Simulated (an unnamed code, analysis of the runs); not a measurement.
## (GeH2)2 chain bound directly to the metal, between Au electrodes: current against bias, fitted and tested on a withheld row

System: (GeH2)2 chain bound directly to the metal, between Au electrodes, 74 Au, 2 Ge and 4 H in the cell. Electrodes: Au; the apex atoms were set 6.165 Å apart; the free molecule is [GeH3][GeH3]. Cell as run: a = 8.825, b = 8.825, c = 27.445 Å, angles 90.0, 90.0, 60.0°, 80 atoms.

Method: DFT PBE, plane waves, PAW; relaxation of a junction, electrodes held but for their tips; Landauer integrals over the computed T(E), interpolated linearly between its energies (unnamed code). The program's warnings: xc potential rough in thin density. In the first junction the transmission at the Fermi level is large, so states of the bridge and its contacts reach the Fermi level; how far they do hangs on a level alignment that a semilocal functional gives only roughly. The mesh of 4 × 4 points across the current is coarse: where the lead's channel count steps, T(E) can show bumps that belong to the mesh. Spin-orbit coupling is left out, which matters for the bands of heavy atoms.

Current from the zero-bias T(E). The two levels move by half the bias each and T(E) is held rigid.

The table, with one value held back:

| bias (V) | current (μA) |
| --- | --- |
| 0 | 0.00 |
| 0.1 | 4.57 |
| 0.2 | 9.15 |
| 0.3 | 13.74 |
| 0.4 | 18.34 |
| 0.5 | ? |
| 0.6 | 27.61 |
| 0.7 | 32.54 |
| 0.8 | 37.57 |

**Question.** Fit the rows given and predict the current at bias = 0.5 V.

**Law.** With a transmission fixed at zero bias and a window split evenly, the current is odd in the bias: the first term is the conductance and the next ones follow the change of the transmission across the window. In symbols, I = c1 V + c3 V³ + c5 V⁵, with current in μA.

**Fit.** Least squares on 7 rows gives c1 = 45.7927, c3 = -0.49523 and c5 = 3.662.

| bias (V) | computed | fit | computed − fit |
| --- | --- | --- | --- |
| 0.1 | 4.57 | 4.579 | -0.009 |
| 0.2 | 9.15 | 9.156 | -0.006 |
| 0.3 | 13.74 | 13.733 | 0.007 |
| 0.4 | 18.34 | 18.323 | 0.017 |
| 0.6 | 27.61 | 27.653 | -0.043 |
| 0.7 | 32.54 | 32.500 | 0.040 |
| 0.8 | 37.57 | 37.581 | -0.011 |

In this fit the linear term is a conductance of 0.591 G₀ (G₀ = 77.48 μS).

**Prediction.** At bias = 0.5 V the law predicts 22.949 μA. The computed value is 22.92 μA, 0.029 below the prediction (0.1 % of it). The row lies between fitted rows, so this is an interpolation. The miss is about equal to the rms residual of the fit, 0.024.

Run time: 3.4 min on 1 × NVIDIA GB200 (shared by up to 2 runs) with 16 threads of Arm Neoverse V2, shared host (unnamed code, SCF, transmission and DOS, PBE, GeH2Au37, 80 atoms, k-mesh 4×4×1, cutoff 420 eV).

[Hosts, paths, dates, database ids (printed as entryN), source tags and the programs' standing remarks are cut or masked in the printed files.]
